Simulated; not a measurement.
**GaN (honeycomb monolayer): the gap up the ladder of methods**

What gap does each level of theory give for GaN (honeycomb monolayer), and in what time?

Calculated with an electronic-structure code; density functionals, hybrids and G0W0, plane waves, PAW.

## (1) Starting point

The cell holds 2 atoms: 1 Ga and 1 N. Cell: a = 3.207 Å, b = 3.207 Å, c = 23.200 Å, α = 90.0°, β = 90.0°, γ = 120.0°. Vacuum lies along c.

The structure was relaxed with PBE-D3(BJ). The runs that relaxed it are not among those shown. The Coulomb interaction is cut off across the vacuum.

The logs state that the PAW files were generated under PBE.

## (2) PBE on the 9×9×1 mesh

Levels along a band path and on the mesh show where this functional puts the band edges.

This step: DFT, PBE, plane waves, PAW; PAW set soft_1.

input.yaml reads:

```yaml
crystal:
  lattice:
    - [3.2065922944, 0.0, 0.0]
    - [-1.6032961472, 2.7769903865, 0.0]
    - [0.0, 0.0, 23.2]
  atoms:
    - { symbol: Ga, position: [0.3333333333, 0.6666666667, 0.5] }
    - { symbol: "N", position: [0.6666666667, 0.3333333333, 0.5] }
  periodic: [true, true, false]
kpoints:
  mp_grid: { grid: [9, 9, 1] }
  band_path:
    path:
      - [0, 0, 0]
      - [0.5, 0, 0]
      - [0.3333333333333, 0.3333333333333, 0]
      - [0, 0, 0]
    npoints: 10
hamiltonian:
  xc: pbe
  pseudopotentials: { kind: paw, paw: { folder: soft_1 } }
scf:
  occupations: { method: fermi_dirac, width: 0.02 }
  n_extra_bands: 4
output:
  eigenvalues: true
  write_density: true
  write_potential: true
  elf: true
  volumetric_format: npy
```

Command:

```bash
> dft run input.yaml --threads 4 --pin off --max-ram 17510MiB --backend cpu --events-out ev --progress --plain --runs-dir out
```

Numbers of over 12 decimals in the logs are rounded to 6 here.

Output:

```text
scf.n_extra_bands = 4 over 9 filled bands (N_el = 18.0): the run solves 13 bands
Engine: dft, aarch64-unknown-linux-gnu
Pseudopotentials: kind: paw
Pseudopotential: Ga, paw, valence charge 13, recommended cutoff 420 eV (normal), soft_1/Ga.paw
Pseudopotential: N, paw, valence charge 5, recommended cutoff 420 eV (normal), soft_1/N.paw
Functional definition: PBE
  parameter kappa = 0.804
  parameter beta = 0.066725
  exchange = pbe_x(kappa = kappa, mu = beta*pi^2/3)
  correlation = pbe_c(beta = beta)
Crystal: 2 atoms, lattice volume = 206.588 Å³
Basis set: ecut = 420 eV, 4085 PW (Γ)
Bands: 13, of which v1, the nominal top of the filled ones, is band 9 counted from 1 (8 counted from 0)
Symmetry: 12 space group operations
Space group: P-6m2 (ITA 187), of the structure as read, at distance tolerance 5.9e-5 Å
k-points: 12 of 81 (time reversal used)
Non-local potential: Ga, projectors of the file, l = 0: 2, l = 1: 2, l = 2: 3, l = 3: 1
Non-local potential: N, projectors of the file, l = 0: 2, l = 1: 2, l = 2: 1
PAW form: soft (Blöchl's): semilocal exchange-correlation on the pseudo side does not see the compensation charge
PAW one-centre angular grid: Ga, 590 points (default); XC on 64 Gauss nodes
PAW one-centre angular grid: N, 110 points (default); XC on 64 Gauss nodes
Initial density: superposition of atomic densities (neutral atoms: chi_scale 0, normalization atom)
Initial wavefunctions: pseudopotential atomic-orbital guess
Functional: x = pbe(κ = 0.804, μ = 0.219515), c = pbe(β = 0.066725)
SCF iter   1: F=—  HF=-4170.036303 eV  |F-HF|=—  |Δ(HF+E_count)|=         —  Δρ=6.18e-2  dr2=1.02e1  ethr=3.10e-3  ⟨swp⟩=8.2  Hψ=1278  notcnv=0
preconditioner: auto → none  [insulator: Δε(μ)=4.347 eV  Ē_g=16.962 eV  σ=0.020 eV  W_gap=1.00  n_scr=12 (ndim 8)  ℏωp=11.0 eV  f_vac=0.785  D(μ)=0.00/eV (n_scr^D=0)  ε∞_Penn≈1.4]
SCF iter   2: F=—  HF=-4168.235760 eV  |F-HF|=—  |Δ(HF+E_count)|=    1.80e0  Δρ=4.73e-2  dr2=4.02e0  ethr=3.10e-3  ⟨swp⟩=4.2  Hψ=526  notcnv=0
SCF iter   3: F=—  HF=-4167.226134 eV  |F-HF|=—  |Δ(HF+E_count)|=    1.01e0  Δρ=9.69e-3  dr2=1.15e-1  ethr=3.10e-3  ⟨swp⟩=3.0  Hψ=454  notcnv=0
SCF iter   4: F=—  HF=-4167.228039 eV  |F-HF|=—  |Δ(HF+E_count)|=   1.90e-3  Δρ=3.92e-3  dr2=2.84e-2  ethr=6.42e-4  ⟨swp⟩=4.3  Hψ=416  notcnv=0
SCF iter   5: F=—  HF=-4167.213116 eV  |F-HF|=—  |Δ(HF+E_count)|=   1.49e-2  Δρ=1.33e-3  dr2=5.20e-3  ethr=1.58e-4  ⟨swp⟩=3.1  Hψ=366  notcnv=0
SCF iter   6: F=—  HF=-4167.211722 eV  |F-HF|=—  |Δ(HF+E_count)|=   1.39e-3  Δρ=6.66e-4  dr2=1.08e-3  ethr=2.89e-5  ⟨swp⟩=3.2  Hψ=275  notcnv=0
SCF iter   7: F=—  HF=-4167.211432 eV  |F-HF|=—  |Δ(HF+E_count)|=   2.90e-4  Δρ=1.37e-4  dr2=3.89e-5  ethr=5.99e-6  ⟨swp⟩=3.5  Hψ=349  notcnv=0
SCF iter   8: F=—  HF=-4167.211408 eV  |F-HF|=—  |Δ(HF+E_count)|=   2.37e-5  Δρ=1.73e-5  dr2=3.76e-7  ethr=2.16e-7  ⟨swp⟩=3.4  Hψ=309  notcnv=0
SCF iter   9: F=-4167.211408 eV  HF=-4167.211408 eV  |F-HF|=3.83e-8  |Δ(HF+E_count)|=   1.65e-7  Δρ=4.77e-6  dr2=4.25e-8  ethr=5.56e-10  ⟨swp⟩=6.2  Hψ=875  notcnv=0
SCF 1 converged in 9 iterations: F = -4167.211408 eV  dr2 = 4.25e-8
[...]
NSCF: frozen V_eff on 31 k-points
WARN: The output density's exchange-correlation potential varies sharply where the density is thin. Do not read a vacuum level from v_tot or v_xc, or from such a field of the output density. On a cell that repeats whose density bears no net charge and no dipole along the vacuum's axis use v_es (v_loc + v_h of the components); under efield.dipole_correction with no amplitude use v_es + v_field, which holds any externa [...]
SCF converged after 9 iterations
Free energy (F): -4167.211408 eV
Harris-Foulkes:  -4167.211408 eV  (|F-HF|=3.83e-8)
Internal energy: -4167.211408 eV  (E = F + TS)
E sigma→0 (E₀):  -4167.211408 eV
Fermi energy:    -4.192021 eV
--- Per-component energies (eV) ---
  E_band       = -269.224737
  E_kinetic    = 238.440763
  E_local      = -18844.427920  (includes V_loc(G=0)·N_el)
  E_nonlocal   = -55.978653
  E_hartree    = 9477.062785
  E_xc         = -121.274068
  E_vxc        = -129.315206  (∫ρ·V_xc dr)
  E_paw        = -2122.313554  (= ΣΔE_a)
  E_vpaw       = -432.066878  (= ΣTr[D̂ρ^β])
  E_aug_tail   = 0.000673  (compensation charges beyond the density's cutoff)
  E_ewald      = 7261.278566
  E_smearing   = -0.000000  (= −TS)
  E_closure    = 0.000000  (closes the sum)
  Σ components = -4167.211408   (vs F -4167.211408, Δ=0.00e0)
--- Band table (eV; the first three rows and the last of 12) ---
  k-point 0: bands = [... 5 lower, -17.7452, -7.8756, -5.5781, -5.5781, -3.1057, -0.5216 (-0.5253°), -0.1329, 0.6282]
  k-point 1: bands = [... 5 lower, -17.6784, -7.6812, -6.5837, -5.8239, -2.3939, -0.3555 (-0.3580°), 0.1728, 0.8225]
  k-point 2: bands = [... 5 lower, -17.4604, -8.3486, -7.1358, -6.3935, -1.3502, 0.0024 (0.0020°), 0.9465, 1.3664]
  k-point 11: bands = [... 5 lower, -16.2070, -10.8450, -9.5479, -5.2922, -0.2078, 2.1295, 3.5938, 4.0741]
  ° read free of the cell's end (the report's vacuum.weakly_bound_levels)
```

Elapsed: 2.2 s, on 4 threads of Arm Neoverse V1, shared host; peak memory 0.41 GiB; 8 s of CPU time.

Reading the cycles: dr2 is the Hartree energy of the density residual (eV), the measure of convergence; HF is the Harris–Foulkes estimate of the energy, which meets the free energy F at convergence.

Numbers from this step:

| Property | Result |
| --- | --- |
| filled bands | 9 |
| gap | 2.186 eV |
| valence top at | K |
| conduction bottom at | Γ |
| least direct gap | 2.472 eV |
| cell height | 23.2 Å |
| thickness between outer atoms | 0 Å |
| ionisation potential (top face) | 5.292 eV |
| electron affinity (top face) | 3.106 eV |

Over mesh and path the gap is 2.186 eV, from k = (0.333, 0.333, 0.000) to k = Γ. The least direct gap found is 2.472 eV, at k = Γ. The program's warnings for this run: xc potential rough in thin density.

## (3) PBE+SOC on the 9×9×1 mesh

This run has two-component orbitals with spin-orbit coupling.

This step: DFT, PBE with spin-orbit coupling, plane waves, PAW; PAW set soft_1.

input.yaml reads:

```yaml
crystal:
  lattice:
    - [3.2065922944, 0.0, 0.0]
    - [-1.6032961472, 2.7769903865, 0.0]
    - [0.0, 0.0, 23.2]
  atoms:
    - { symbol: Ga, position: [0.3333333333, 0.6666666667, 0.5] }
    - { symbol: "N", position: [0.6666666667, 0.3333333333, 0.5] }
  periodic: [true, true, false]
kpoints:
  mp_grid: { grid: [9, 9, 1] }
  band_path:
    path: [[0.0, 0.0, 0.0], [0.5, 0.0, 0.0], [0.3333333333, 0.3333333333, 0.0]]
    npoints: 1
hamiltonian:
  xc: pbe
  pseudopotentials: { kind: paw_fr, paw: { folder: soft_1 } }
scf:
  occupations: { method: fixed }
  n_extra_bands: 8
magnetization:
  noncollinear: true
  spin_orbit: true
output:
  eigenvalues: true
```

Output:

```text
[...]
non-collinear run that drives no moment, with spin-orbit: no starting moment large enough to seed its density (crystal.atoms[].spin), no starting occupations that ask for one, no magnetisation constraint and no magnetic field, so the semilocal B_xc is pinned to zero
Crystal: 2 atoms, lattice volume = 206.588 Å³
Basis set: ecut = 420 eV, 4085 PW (Γ)
Bands: 26, of which v1, the nominal top of the filled ones, is band 18 counted from 1 (17 counted from 0)
Symmetry: 12 space group operations + 12 with time reversal
[...]
k-points: 12 of 81 (time reversal used)
Projection manifold: j_resolved (fully-relativistic pseudo-atomic orbitals)
[...]
Magnetization: |M| = 0.0000 μB,  M = (+0.0000, +0.0000, +0.0000) μB
Absolute magnetization: 0.0000 μB (∫|m|)
  site 0: m = (+0.0000, +0.0000, +0.0000) μB, |m| = 0.0000 μB  (R = 0.76 Å)
  site 1: m = (+0.0000, +0.0000, +0.0000) μB, |m| = 0.0000 μB  (R = 0.76 Å)
Free energy (F): -4167.291901 eV
[...]
Internal energy: -4167.291901 eV  (E = F + TS)
E sigma→0 (E₀):  -4167.291901 eV
Fermi energy:    -5.288481 eV
[...]
--- Band table (eV; the first three rows and the last of 12) ---
  k-point 0: bands = [... 14 lower, -5.5841, -5.5841, -5.5723, -5.5723, -3.1054, -3.1054, -0.5216 (-0.5253°), -0.5216 (-0.5253°), ... 4 higher]
  k-point 1: bands = [... 14 lower, -6.5837, -6.5837, -5.8240, -5.8240, -2.3938, -2.3938, -0.3555 (-0.3580°), -0.3555 (-0.3580°), ... 4 higher]
  k-point 2: bands = [... 14 lower, -7.1364, -7.1364, -6.3935, -6.3935, -1.3502, -1.3502, 0.0023 (0.0019°), 0.0023 (0.0019°), ... 4 higher]
  k-point 11: bands = [... 14 lower, -9.5803, -9.5172, -5.2956, -5.2885, -0.2103, -0.2092, 2.1256, 2.1340, ... 4 higher]
  ° read free of the cell's end (the report's vacuum.weakly_bound_levels)
[key lines of the parts left out:]
SCF converged after 8 iterations
```

It took 7.4 s on 4 threads; peak memory 0.8 GiB.

This step gave:

* gap: 2.183 eV
* valence top at: K
* conduction bottom at: Γ
* least direct gap: 2.467 eV
* cell height: 23.2 Å
* thickness between outer atoms: 0 Å
* ionisation potential (top face): 5.288 eV
* electron affinity (top face): 3.105 eV

Over mesh and listed points the gap is 2.183 eV, from k = (0.333, 0.333, 0.000) to k = Γ. The least direct gap found is 2.467 eV, at k = Γ. PBE+SOC against PBE: 2.183 − 2.186 = −0.003 eV, with the same mesh, set of files (read in its fully relativistic form for the spin-orbit run) and cutoff, and both edges at the same k points. The spin-orbit run sees mesh and listed points alone, so its gap is an upper bound: the coupling can move an edge off these points, the more so as this crystal has no centre of inversion, and the change over the zone, its sign included where it is small, is not known.

## (4) HSE06 on the 6×6×1 mesh

HSE06 mixes in a quarter of exact exchange at short range.

This step: DFT, HSE06, plane waves, PAW; PAW set soft_1.

input.yaml, the sections that differ from step 3:

```yaml
kpoints:
  mp_grid: { grid: [6, 6, 1] }
  band_path:
    path: [[0.0, 0.0, 0.0], [0.5, 0.0, 0.0], [0.3333333333, 0.3333333333, 0.0]]
    npoints: 1
hamiltonian:
  xc: hse06
  pseudopotentials: { kind: paw, paw: { folder: soft_1 } }
scf:
  occupations: { method: fixed }
  n_extra_bands: 4
# crystal, output: as in step 3
# magnetization: removed
```

Output:

```text
[...]
davidson cushion auto → on  (no smearing: the cushion is to keep the highest requested band from converging to the state above it; pin scf.eigensolver.cushion to override)
Crystal: 2 atoms, lattice volume = 206.588 Å³
Basis set: ecut = 420 eV, 4085 PW (Γ)
Bands: 13, of which v1, the nominal top of the filled ones, is band 9 counted from 1 (8 counted from 0)
[... 1 set-up line left out ...]
[...]
k-points: 7 of 36 (time reversal used)
[...]
--- Band table (eV; the first three rows and the last of 7) ---
  k-point 0: bands = [... 5 lower, -20.2312, -8.7429, -6.2389, -6.2389, -2.5624, -0.3335, 0.0383, 0.7293]
  k-point 1: bands = [... 5 lower, -20.0208, -8.2805, -8.1727, -6.7800, -1.3792, 0.0783, 0.7025, 1.1762]
  k-point 2: bands = [... 5 lower, -19.3609, -11.0090, -7.7206, -7.1353, 0.1360, 0.5178, 2.1191, 2.3842]
  k-point 6: bands = [... 5 lower, -18.4445, -11.7863, -10.4783, -5.9992, 0.4211, 3.0923, 3.9703, 4.6991]
  the weakly bound empty levels are not read free of the cell's end (exact_exchange)
[key lines of the parts left out:]
Free energy (F): -4167.595082 eV
Fermi energy:    -5.999191 eV
```

Run time: 27 s. Hardware: 4 threads; peak memory 2 GiB.

Numbers from this step:

```
gap                             : 3.437 eV
valence top at                  : K
conduction bottom at            : Γ
least direct gap                : 3.676 eV
ionisation potential (top face) : 5.999 eV
electron affinity (top face)    : 2.562 eV
exact-exchange fraction         : 0.25
```

Over mesh and listed points the gap is 3.437 eV, from k = (0.333, 0.333, 0.000) to k = Γ. The least direct gap found is 3.676 eV, at k = Γ. HSE06 against PBE: 3.437 − 2.186 = +1.251 eV. The runs also differ in mesh (9×9×1 and 6×6×1), so how much of this comes from the functional alone is not known.

## (5) G0W0@PBE, 6×6×1 mesh, 304 empty bands, screening to 75 eV, PAW set soft_1 files

G0W0 replaces the xc potential by a self-energy built once from the orbitals of the start. Levels are corrected in the window of bands that the input names, at points of the mesh.

This step: G0W0 on PBE, plane waves, PAW; PAW set soft_1.

input.yaml reads:

```yaml
crystal:
  lattice:
    - [3.2065922944, 0.0, 0.0]
    - [-1.6032961472, 2.7769903865, 0.0]
    - [0.0, 0.0, 23.2]
  atoms:
    - { symbol: Ga, position: [0.3333333333, 0.6666666667, 0.5] }
    - { symbol: "N", position: [0.6666666667, 0.3333333333, 0.5] }
  periodic: [true, true, false]
kpoints:
  mp_grid: { grid: [6, 6, 1] }
hamiltonian:
  xc: pbe
  pseudopotentials: { kind: paw, paw: { folder: soft_1 } }
scf:
  occupations: { method: fixed }
  convergence: { dr2_threshold: 1.0e-10 }
gw:
  n_empty_bands: 304
  ecut_chi: 75.0
  qp_bands: [v2, c2]
  qp_kpoints: band_edges
  screening: { model: contour_deformation }
```

Output:

```text
[...]
Crystal: 2 atoms, lattice volume = 206.588 Å³
Basis set: ecut = 420 eV, 4085 PW (Γ)
Bands: 13, of which v1, the nominal top of the filled ones, is band 9 counted from 1 (8 counted from 0)
[... 1 set-up line left out ...]
[...]
k-points: 7 of 36 (time reversal used)
[...]
5    11      0.9468    -8.4489    -3.6956   -13.3892  0.7667     2.2503     2.1916  root
     6     8     -9.5425   -20.1224     3.7811   -15.2756  0.6996   -10.6652   -10.6081  root
     6     9     -5.2870   -21.1011     3.0788   -17.1124  0.7326    -6.2234    -6.1969  root
     6    10     -0.2061    -5.2417    -3.5084    -9.6645  0.7889     0.7340     0.7084  root
     6    11      2.1340    -9.4711    -4.4043   -15.2785  0.7386     3.6675     3.5371  root ?
[key lines of the parts left out:]
SCF converged after 11 iterations
Free energy (F): -4167.207584 eV
Fermi energy:    -5.287048 eV
```

The job ended after 73 s (4 threads; peak memory 2 GiB).

This step gave:

```yaml
bands_summed: 313
plane_waves_in_the_screening_matrix: 297
g0w0_gap_over_the_corrected_points: 4.136 eV
k_of_the_valence_top: 0.3333, 0.3333, 0
k_of_the_conduction_bottom: 0, 0, 0
starting_gap_on_the_mesh: 2.185 eV
z_at_the_valence_top: 0.7326
z_at_the_conduction_bottom: 0.8026
least_direct_g0w0_gap_over_the_corrected_points: 4.419 eV
```

Over all 7 irreducible mesh points the G0W0 gap is 4.136 eV, from k = (0.333, 0.333, 0.000) to k = Γ. The PBE gap of this run on the mesh is 2.185 eV. The two states that bound the G0W0 gap lie that far apart at the start, so the correction of the gap is 4.136 − 2.185 = +1.951 eV. The program marks 1 of the 28 corrected levels as in doubt (energies apart), neither edge state among them.

## (6) Gap and time by level

Each gap is the least one over the points named; times are wall times on shared hosts, not benchmarks. A G0W0 time includes the run's own self-consistent start. Runs with listed points see these and the mesh alone, so an edge that moves elsewhere is missed. Rows marked * are further runs, not shown as steps, whose inputs differ from the G0W0 step on the same start in the columns given; solver thresholds can differ too.

| level | mesh | files, cutoff | bands summed, screening | points | gap (eV) | valence top | conduction bottom | least direct gap (eV) | time |
| --- | --- | --- | --- | --- | --- | --- | --- | --- | --- |
| PBE | 9×9×1 | soft_1 PAW, 420 eV | - | mesh and path | 2.186 | (0.333, 0.333, 0.000) | Γ | 2.472 | 2.2 s |
| PBE+SOC | 9×9×1 | soft_1 PAW, 420 eV | - | mesh and listed points | 2.183 | (0.333, 0.333, 0.000) | Γ | 2.467 | 7.4 s |
| HSE06 | 6×6×1 | soft_1 PAW, 420 eV | - | mesh and listed points | 3.437 | (0.333, 0.333, 0.000) | Γ | 3.676 | 27 s |
| G0W0@PBE* | 6×6×1 | soft_1 PAW, 420 eV | 132, 41 eV | all 7 irreducible mesh points | 4.005 | (0.333, 0.333, 0.000) | Γ | 4.238 | 15 s |
| G0W0@PBE | 6×6×1 | soft_1 PAW, 420 eV | 313, 75 eV | all 7 irreducible mesh points | 4.136 | (0.333, 0.333, 0.000) | Γ | 4.419 | 73 s |

## (7) What came out

```yaml
pbe_over_mesh_and_path: 2.186 eV
pbe_soc_over_mesh_and_listed_points: 2.183 eV
hse06_over_mesh_and_listed_points: 3.437 eV
g0w0_pbe_313_bands_6x6x1_over_all_7_irreducible_mesh_points: 4.136 eV
known_limits: finite bands, screening cutoff and k mesh; no spin-orbit coupling in G0W0; d shells not analysed
```

**Reading.** The rows run from 2.183 eV (PBE+SOC) to 4.136 eV (G0W0@PBE (313 bands, 6×6×1)). They differ in mesh, bands and screening cutoff of G0W0 and the points over which the gap was sought as well as in level, so only pairs that share these are like for like. PBE+SOC against PBE: 2.183 − 2.186 = −0.003 eV, with the same mesh, set of files (read in its fully relativistic form for the spin-orbit run) and cutoff, and both edges at the same k points. The spin-orbit run sees mesh and listed points alone, so its gap is an upper bound: the coupling can move an edge off these points, the more so as this crystal has no centre of inversion, and the change over the zone, its sign included where it is small, is not known. G0W0@PBE (313 bands, 6×6×1) moves the gap of its own start on the mesh by 4.136 − 2.185 = +1.951 eV, between the same two levels. Both edges that PBE shows over mesh and path lie at k points where levels were corrected. Levels at other points were not corrected, so a lower G0W0 gap elsewhere in the zone is not ruled out. What spin-orbit coupling does to the G0W0 levels was not computed, so no sum with the G0W0 gap is formed. For G0W0@PBE: from 132 bands and 41 eV to 313 bands and 75 eV the gap moves by 4.136 − 4.005 = +0.131 eV; bands and screening cutoff rise together, so their parts are not told apart. Two runs can't test a law of convergence, so the limit is not known. For G0W0@PBE (313 bands, 6×6×1): the program marks 1 of the 28 corrected levels as in doubt (energies apart), neither edge state among them. The G0W0 runs are scalar-relativistic. One-shot GW is known to converge slowly in bands for compounds with shallow d shells. The cell holds Ga; the filling of the d shell and its place against the gap were not analysed here. No pair of G0W0 runs that differ in the mesh alone is shown (6×6×1 is a supercell whose nearest images lie 19 Å apart), so the error from the mesh is not known here. G0W0 is shown with one set of atomic data (soft_1 PAW), so the error from the files is not known here.

[Paths, hosts, dates, memory and timing lines, banners, echoed tables and standing remarks are left out of the program output.]

[Logs are printed without paths, hosts, clocks, repeated set-up lines and the standing remarks that a program may print on its own settings, such as how far it seeks lower states.]

[Runs of the session that timed out or met a known fault of the program may be left out.]

[Cells called generated may have been cut or substituted from an entry of the Crystallography Open Database or the Materials Project.]

[Hosts, paths, dates, database ids (printed as entryN), source tags and the programs' standing remarks are cut or masked in the printed files.]
